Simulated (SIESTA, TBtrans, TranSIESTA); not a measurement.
# 7 atomic layers of Ge(001) between NiSi2(001) leads (relaxed at zero bias, lead layers held): electron transport

Which level of theory is enough for the transmission of 7 atomic layers of Ge(001) between NiSi2(001) leads (relaxed at zero bias, lead layers held)? The current runs along the third cell vector; the first and last atoms are layers of the leads.

Main program and level: SIESTA 5.4.2, TranSIESTA 5.4.2 and TBtrans 5.4.2; PBE, numerical atomic orbitals (DZP), PseudoDojo norm-conserving files converted to PSML; other levels are named step by step, in the first sound run; inputs show where later runs differ.

## (1) The structure

The cell holds 45 atoms: 12 Ni, 26 Si and 7 Ge. Its edges and angles: a = 3.847 Å, b = 3.847 Å, c = 44.632 Å, α = 90.0°, β = 90.0°, γ = 90.0°. Regions: left electrode layer, 12 atoms (4 Ni and 8 Si); scattering region, 21 atoms (4 Ni, 10 Si and 7 Ge); right electrode layer, 12 atoms (4 Ni and 8 Si). The structure's axis is c.

## (2) Relaxation with the leads held

The cell was put together by a script, and a conductance hangs on how the channel binds, so the channel relaxes first, in a cell of fixed length. The input lists the atoms that are held; the electrode layers are among them, since they must match the electrode run.

Contents of RELAX.fdf:

```
SystemLabel RELAX
NumberOfAtoms 45
NumberOfSpecies 3
%block ChemicalSpeciesLabel
  1 28 Ni
  2 14 Si
  3 32 Ge
%endblock ChemicalSpeciesLabel
LatticeConstant 1.0 Ang
%block LatticeVectors
  3.846661 0.000000 0.000000
  0.000000 3.846661 0.000000
  0.000000 0.000000 44.632000
%endblock LatticeVectors
AtomicCoordinatesFormat Ang
%block AtomicCoordinatesAndAtomicSpecies
  0.000000 0.000000 0.680000 1
  1.923330 0.000000 2.040000 2
  0.000000 1.923330 2.040000 2
  1.923330 1.923330 3.400000 1
  1.923330 0.000000 4.760000 2
  0.000000 1.923330 4.760000 2
  0.000000 0.000000 6.120000 1
  1.923330 0.000000 7.480000 2
  0.000000 1.923330 7.480000 2
  1.923330 1.923330 8.840000 1
  1.923330 0.000000 10.200000 2
  0.000000 1.923330 10.200000 2
  0.000000 0.000000 11.560000 1
  1.923330 0.000000 12.920000 2
  0.000000 1.923330 12.920000 2
  1.923330 1.923330 14.280000 1
  1.923330 0.000000 15.640000 2
  0.000000 1.923330 15.640000 2
  0.000000 0.000000 17.100000 3
  1.923330 0.000000 18.612000 3
  1.923330 1.923330 20.124000 3
  0.000000 1.923330 21.636000 3
  0.000000 0.000000 23.148000 3
  1.923330 0.000000 24.660000 3
  1.923330 1.923330 26.172000 3
  1.923330 0.000000 27.632000 2
  0.000000 1.923330 27.632000 2
  0.000000 0.000000 28.992000 1
  1.923330 0.000000 30.352000 2
  0.000000 1.923330 30.352000 2
  1.923330 1.923330 31.712000 1
  1.923330 0.000000 33.072000 2
  0.000000 1.923330 33.072000 2
  0.000000 0.000000 34.432000 1
  1.923330 0.000000 35.792000 2
  0.000000 1.923330 35.792000 2
  1.923330 1.923330 37.152000 1
  1.923330 0.000000 38.512000 2
  0.000000 1.923330 38.512000 2
  0.000000 0.000000 39.872000 1
  1.923330 0.000000 41.232000 2
  0.000000 1.923330 41.232000 2
  1.923330 1.923330 42.592000 1
  1.923330 0.000000 43.952000 2
  0.000000 1.923330 43.952000 2
%endblock AtomicCoordinatesAndAtomicSpecies
XC.Functional GGA
XC.Authors PBE
PAO.BasisSize DZP
PAO.EnergyShift 0.01 Ry
PAO.SplitNorm 0.15
Mesh.Cutoff 300 Ry
ElectronicTemperature 800 K
Spin non-polarized
MaxSCFIterations 100
SCF.MustConverge false
SCF.DM.Tolerance 0.0002
SCF.H.Tolerance 0.002 eV
SCF.Mixer.Method Pulay
SCF.Mixer.Weight 0.05
SCF.Mixer.History 10
WriteMullikenPop 1
%block kgrid.MonkhorstPack
  8 0 0 0.0
  0 8 0 0.0
  0 0 2 0.0
%endblock kgrid.MonkhorstPack
Diag.ParallelOverK true
MD.TypeOfRun Broyden
MD.Steps 40
MD.MaxForceTol 0.05 eV/Ang
MD.MaxDispl 0.15 Ang
Geometry.Must.Converge false
WriteForces true
WriteMDXmol true
%block Geometry.Constraints
  atom [1 -- 12]
  atom [34 -- 45]
%endblock Geometry.Constraints
```

Launch:

```
> OMP_NUM_THREADS=1 mpirun -n 8 siesta RELAX.fdf > relax.out
```

What it wrote:

```text
[set-up: chosen lines alone; mixer, timer, moment and ruler lines and repeats of a warning are left out throughout]
                           *  WELCOME TO SIESTA  *
reinit: Reading from file RELAX.fdf
reinit: System Label: RELAX
Semicore shell(s) with  8 electrons included in the valence for Ni
Semicore shell(s) with 10 electrons included in the valence for Ge
%block PAO.Basis                 # Define Basis set
# WARNING: This information might be incomplete!
Ni                    5                    # Species label, number of l-shells
 n=3   0   1                         # n, l, Nzeta
   2.208
   1.000
 n=4   0   2                         # n, l, Nzeta
   6.167      4.453
   1.000      1.000
 n=3   1   1                         # n, l, Nzeta
   2.442
   1.000
 n=4   1   1                         # n, l, Nzeta
   6.167
   1.000
 n=3   2   2                         # n, l, Nzeta
   3.774      2.322
   1.000      1.000
Si                    2                    # Species label, number of l-shells
 n=3   0   2                         # n, l, Nzeta
   5.392      3.847
   1.000      1.000
 n=3   1   2 P   1                   # n, l, Nzeta, Polarization, NzetaPol
   6.844      4.952
   1.000      1.000
Ge                    4                    # Species label, number of l-shells
 n=4   0   2                         # n, l, Nzeta
   5.264      3.748
   1.000      1.000
 n=4   1   2                         # n, l, Nzeta
   6.996      5.083
   1.000      1.000
 n=3   2   1                         # n, l, Nzeta
   2.782
   1.000
 n=4   2   1                         # n, l, Nzeta
   6.996
   1.000
%endblock PAO.Basis
siesta: System type = bulk
initatomlists: Number of atoms, orbitals, and projectors:     45   692   810
redata: Spin configuration                          = none
redata: Mesh Cutoff                                 =   300.0000 Ry
redata: Max. number of SCF Iter                     =      100
Total number of electrons:   418.000000
siesta: k-grid: Number of k-points = 77
  [ 1 -- 12 ]
  [ 34 -- 45 ]
                        Begin Broyden opt. move =      0
Attempting to read DM from file... Failed...
InitMesh: MESH = 48 x 48 x 480 = 1105920
InitMesh: Mesh cutoff (required, used) =   300.000   319.663 Ry
[...]
iscf     Eharris(eV)        E_KS(eV)     FreeEng(eV)     dDmax    Ef(eV) dHmax(eV)
   scf:    1   -73106.316129   -74272.324053   -74272.494145  1.604488 -2.518874 95.994558
   scf:    2   -47563.699273   -66164.406820   -66164.748830  0.724676 -3.489405698.991221
   scf:    3   -73799.635675   -74642.639404   -74642.875565  0.718861 -3.024684 66.931873
   scf:    4   -74759.697911   -74716.080364   -74716.276474  0.116559 -3.040458 29.697780
   scf:    5   -74704.664380   -74751.096182   -74751.289027  0.156687 -3.460022 35.074730
   scf:    6   -74780.099964   -74767.763612   -74767.960653  0.031271 -3.537693 23.364159
   scf:    7   -74775.766750   -74772.461535   -74772.663608  0.016767 -3.552953 18.803665
   scf:    8   -74771.543937   -74777.305411   -74777.530279  0.044868 -3.598951  7.328930
   scf:    9   -74778.606505   -74778.098576   -74778.319452  0.008743 -3.595471  3.339296
   scf:   10   -74778.641300   -74778.471525   -74778.690516  0.022669 -3.598768  1.160134
   scf:   11   -74778.530336   -74778.525533   -74778.744122  0.012367 -3.602882  1.944619
   scf:   12   -74778.286481   -74778.478204   -74778.698967  0.028624 -3.620617  4.009852
[... 180 or more further cycles, with the geometry moves between them ...]
   scf:    8   -74779.841266   -74779.859134   -74780.086294  0.002217 -3.656996  0.459801
   scf:    9   -74779.869923   -74779.866264   -74780.093582  0.001221 -3.657032  0.175267
   scf:   10   -74779.867674   -74779.867197   -74780.094564  0.000530 -3.656538  0.074675
   scf:   11   -74779.867340   -74779.867315   -74780.094715  0.000246 -3.656460  0.036129
   scf:   12   -74779.867320   -74779.867321   -74780.094728  0.000243 -3.656445  0.022450
   scf:   13   -74779.867329   -74779.867325   -74780.094735  0.000325 -3.656461  0.016912
   scf:   14   -74779.867335   -74779.867331   -74780.094742  0.000529 -3.656524  0.010189
   scf:   15   -74779.867331   -74779.867331   -74780.094744  0.000395 -3.656579  0.006545
   scf:   16   -74779.867328   -74779.867330   -74780.094745  0.000154 -3.656580  0.003967
   scf:   17   -74779.867327   -74779.867328   -74780.094745  0.000116 -3.656602  0.002939
   scf:   18   -74779.867326   -74779.867327   -74780.094745  0.000041 -3.656608  0.002783
   scf:   19   -74779.867324   -74779.867325   -74780.094746  0.000082 -3.656625  0.001256
SCF Convergence by DM+H criterion
max |DM_out - DM_in|         :     0.0000823432
max |H_out - H_in|      (eV) :     0.0012562849
SCF cycle converged after 19 iterations
[...]
siesta: E_KS(eV) =           -74779.8673
[...]
Max    0.048756    constrained
[...]
outcoor: Relaxed atomic coordinates (Ang):
[...]
siesta: Final energy (eV):
siesta:  Band Struct. =  -11732.513146
siesta:       Kinetic =   39728.211406
siesta:       Hartree =   30301.665277
siesta:         Edftu =       0.000000
siesta:       Eso     =       0.000000
siesta:    Ext. field =       0.000000
siesta:         Exch. =  -11561.581095
siesta:         Corr. =    -728.575326
siesta:     Bulk bias =       0.000000
siesta:   Exch.-corr. =  -12290.156421
siesta:  Ion-electron = -100839.071343
siesta:       Ion-ion =  -31680.516245
siesta:       Ekinion =       0.000000
siesta: D3 dispersion =       0.000000
siesta:         Total =  -74779.867325
siesta:         Fermi =      -3.656625
[...]
WARNING: BASIS_ENTHALPY and BASIS_HARRIS_ENTHALPY files are deprecated. They will be removed in future releases.
[...]
Job completed
Job completed
```

It took 64 min on 8 MPI ranks of Arm Neoverse V2, shared host; peak memory 3.2 GiB.

The steps of the relaxation:

```csv
step,energy less that of the first step (eV)
1,0.0000
2,-0.3927
4,-0.9246
5,-1.0132
6,-1.0365
8,-1.0709
9,-1.0768
10,-1.0915
12,-1.1051
13,-1.1085
```

The atoms that moved most (Å):

```csv
atom,dx,dy,dz,length
Si26,0.000,0.000,0.332,0.332
Si17,0.000,0.000,-0.300,0.300
Ni28,0.000,0.000,0.202,0.202
Si29,0.000,0.000,0.174,0.174
Si30,0.000,0.000,0.171,0.171
Si27,0.000,0.000,0.169,0.169
Ni16,0.000,0.000,-0.159,0.159
Si18,0.000,0.000,-0.141,0.141
```

Numbers from this step:

```
free energy                            : -74780.0947 eV
Fermi energy                           : -3.657 eV
orbitals                               : 692
largest force component on a free atom : 0.04876 eV/Å
geometry steps                         : 14
```

The path lists 10 of the run's 14 geometries, picked evenly, with step numbers rebuilt afterwards that can be off by one. From the first geometry to the last the energy changes by -1.11 eV.

## (3) One principal layer of the lead

This step: PBE, numerical atomic orbitals (DZP), PseudoDojo norm-conserving files converted to PSML; periodic bulk run (SIESTA 5.4.2).

System of this step: principal layer of the lead. The cell holds 12 atoms: 4 Ni and 8 Si. Its edges and angles: a = 3.847 Å, b = 3.847 Å, c = 10.880 Å, α = 90.0°, β = 90.0°, γ = 90.0°. The structure's axis is c.

The half-infinite leads enter through self-energies, which come from the Hamiltonian of one bulk principal layer. This run also gives the lead's Fermi level, to which the junction is matched.

Contents of ELEC.fdf:

```
SystemLabel ELEC
NumberOfAtoms 12
NumberOfSpecies 3
%block ChemicalSpeciesLabel
  1 28 Ni
  2 14 Si
  3 32 Ge
%endblock ChemicalSpeciesLabel
LatticeConstant 1.0 Ang
%block LatticeVectors
  3.846661 0.000000 0.000000
  0.000000 3.846661 0.000000
  0.000000 0.000000 10.880000
%endblock LatticeVectors
AtomicCoordinatesFormat Ang
%block AtomicCoordinatesAndAtomicSpecies
  0.000000 0.000000 0.680000 1
  1.923330 0.000000 2.040000 2
  0.000000 1.923330 2.040000 2
  1.923330 1.923330 3.400000 1
  1.923330 0.000000 4.760000 2
  0.000000 1.923330 4.760000 2
  0.000000 0.000000 6.120000 1
  1.923330 0.000000 7.480000 2
  0.000000 1.923330 7.480000 2
  1.923330 1.923330 8.840000 1
  1.923330 0.000000 10.200000 2
  0.000000 1.923330 10.200000 2
%endblock AtomicCoordinatesAndAtomicSpecies
XC.Functional GGA
XC.Authors PBE
PAO.BasisSize DZP
PAO.EnergyShift 0.01 Ry
PAO.SplitNorm 0.15
Mesh.Cutoff 300 Ry
ElectronicTemperature 300 K
Spin non-polarized
MaxSCFIterations 200
SCF.MustConverge true
SCF.DM.Tolerance 0.0001
SCF.H.Tolerance 0.001 eV
SCF.Mixer.Method Pulay
SCF.Mixer.Weight 0.05
SCF.Mixer.History 10
WriteMullikenPop 1
%block kgrid.MonkhorstPack
  8 0 0 0.0
  0 8 0 0.0
  0 0 10 0.0
%endblock kgrid.MonkhorstPack
Diag.ParallelOverK true
TS.HS.Save true
TS.DE.Save true
```

Launch:

```
> OMP_NUM_THREADS=1 mpirun -n 8 siesta ELEC.fdf > dzp.lead.out
```

What it wrote:

```text
[set-up: chosen lines alone; mixer, timer, moment and ruler lines and repeats of a warning are left out throughout]
                           *  WELCOME TO SIESTA  *
reinit: Reading from file ELEC.fdf
reinit: System Label: ELEC
Semicore shell(s) with  8 electrons included in the valence for Ni
Semicore shell(s) with 10 electrons included in the valence for Ge
%block PAO.Basis                 # Define Basis set
# WARNING: This information might be incomplete!
Ni                    5                    # Species label, number of l-shells
 n=3   0   1                         # n, l, Nzeta
   2.208
   1.000
 n=4   0   2                         # n, l, Nzeta
   6.167      4.453
   1.000      1.000
 n=3   1   1                         # n, l, Nzeta
   2.442
   1.000
 n=4   1   1                         # n, l, Nzeta
   6.167
   1.000
 n=3   2   2                         # n, l, Nzeta
   3.774      2.322
   1.000      1.000
Si                    2                    # Species label, number of l-shells
 n=3   0   2                         # n, l, Nzeta
   5.392      3.847
   1.000      1.000
 n=3   1   2 P   1                   # n, l, Nzeta, Polarization, NzetaPol
   6.844      4.952
   1.000      1.000
Ge                    4                    # Species label, number of l-shells
 n=4   0   2                         # n, l, Nzeta
   5.264      3.748
   1.000      1.000
 n=4   1   2                         # n, l, Nzeta
   6.996      5.083
   1.000      1.000
 n=3   2   1                         # n, l, Nzeta
   2.782
   1.000
 n=4   2   1                         # n, l, Nzeta
   6.996
   1.000
%endblock PAO.Basis
siesta: System type = bulk
initatomlists: Number of atoms, orbitals, and projectors:     12   180   216
redata: Spin configuration                          = none
redata: Mesh Cutoff                                 =   300.0000 Ry
redata: Max. number of SCF Iter                     =      200
Total number of electrons:   104.000000
siesta: k-grid: Number of k-points = 360
Attempting to read DM from file... Failed...
InitMesh: MESH = 48 x 48 x 120 = 276480
InitMesh: Mesh cutoff (required, used) =   300.000   336.207 Ry
[...]
iscf     Eharris(eV)        E_KS(eV)     FreeEng(eV)     dDmax    Ef(eV) dHmax(eV)
   scf:    1   -18776.787961   -19062.404570   -19062.408566  1.594863 -2.193035 38.087228
   scf:    2   -19206.601953   -19144.824818   -19144.829994  0.200160 -2.546820 21.699972
   scf:    3   -19192.461924   -19181.988329   -19181.996580  0.188252 -3.580093  2.676220
   scf:    4   -19171.288802   -19179.155459   -19179.161689  0.094668 -3.903076  6.006114
   scf:    5   -19183.949341   -19182.151207   -19182.159273  0.053132 -3.775072  2.206729
   scf:    6   -19182.111905   -19182.498151   -19182.507040  0.020708 -3.658124  0.939340
   scf:    7   -19181.458550   -19182.270517   -19182.278720  0.018100 -3.761577  1.890358
   scf:    8   -19182.614906   -19182.573934   -19182.582478  0.012576 -3.691034  0.006246
   scf:    9   -19182.572880   -19182.573544   -19182.582098  0.000415 -3.688796  0.067383
   scf:   10   -19182.573803   -19182.573921   -19182.582462  0.000557 -3.691903  0.015066
mix: Pulay -- inversion failed, > SVD [rank/size] 5 / 9
   scf:   11   -19182.573930   -19182.573937   -19182.582481  0.000116 -3.691266  0.002415
   scf:   12   -19182.573938   -19182.573938   -19182.582481  0.000008 -3.691308  0.001265
   scf:   13   -19182.573938   -19182.573938   -19182.582481  0.000009 -3.691355  0.000034
SCF Convergence by DM+H criterion
max |DM_out - DM_in|         :     0.0000085962
max |H_out - H_in|      (eV) :     0.0000344679
SCF cycle converged after 13 iterations
[...]
siesta: E_KS(eV) =           -19182.5739
[...]
Max    0.000005    constrained
[...]
siesta: Final energy (eV):
siesta:  Band Struct. =   -3128.721394
siesta:       Kinetic =    8946.092930
siesta:       Hartree =    7854.725209
siesta:         Edftu =       0.000000
siesta:       Eso     =       0.000000
siesta:    Ext. field =       0.000000
siesta:         Exch. =   -2513.757835
siesta:         Corr. =    -165.697253
siesta:     Bulk bias =       0.000000
siesta:   Exch.-corr. =   -2679.455088
siesta:  Ion-electron =  -25000.935982
siesta:       Ion-ion =   -8303.001007
siesta:       Ekinion =       0.000000
siesta: D3 dispersion =       0.000000
siesta:         Total =  -19182.573938
siesta:         Fermi =      -3.691355
[...]
WARNING: BASIS_ENTHALPY and BASIS_HARRIS_ENTHALPY files are deprecated. They will be removed in future releases.
[...]
Mulliken Atomic Populations:
Atom #   charge [q] valence [e]  Species
     1     0.340385   17.659615  Ni
     2    -0.170192    4.170192  Si
     3    -0.170192    4.170192  Si
     4     0.340384   17.659616  Ni
     5    -0.170192    4.170192  Si
     6    -0.170192    4.170192  Si
     7     0.340385   17.659615  Ni
     8    -0.170192    4.170192  Si
     9    -0.170192    4.170192  Si
    10     0.340384   17.659616  Ni
    11    -0.170192    4.170192  Si
    12    -0.170192    4.170192  Si
--------------------
 Total    -0.000000
[...]
Job completed
Job completed
```

The job ended after 26 s (8 MPI ranks; peak memory 1.8 GiB).

This step gave:

| Item | Value |
| --- | --- |
| free energy | -19182.5825 eV |
| Fermi energy | -3.691 eV |
| orbitals | 180 |
| largest coupling past the next principal layer | 0 eV |

SIESTA lists orbital radii in bohr. The longest on the lead's atoms, 6.84 bohr, is 3.62 Å, so two such orbitals overlap up to 7.24 Å; the nearest atoms of layers two apart are 12.39 Å apart. The projectors of the pseudopotentials let the Hamiltonian reach a little farther than the overlap.

The open system couples each principal layer to its neighbours alone. The stored Hamiltonian has no element past the next layer.

(Continued in part 2 of 5.)

[Logs are printed without paths, hosts, clocks, repeated set-up lines and the standing remarks that a program may print on its own settings, such as how far it seeks lower states.]

[Hosts, paths, dates, database ids (printed as entryN), source tags and the programs' standing remarks are cut or masked in the printed files.]

[The hand estimate by Mott's formula is printed only where it lies within 25 % of the full integral.]
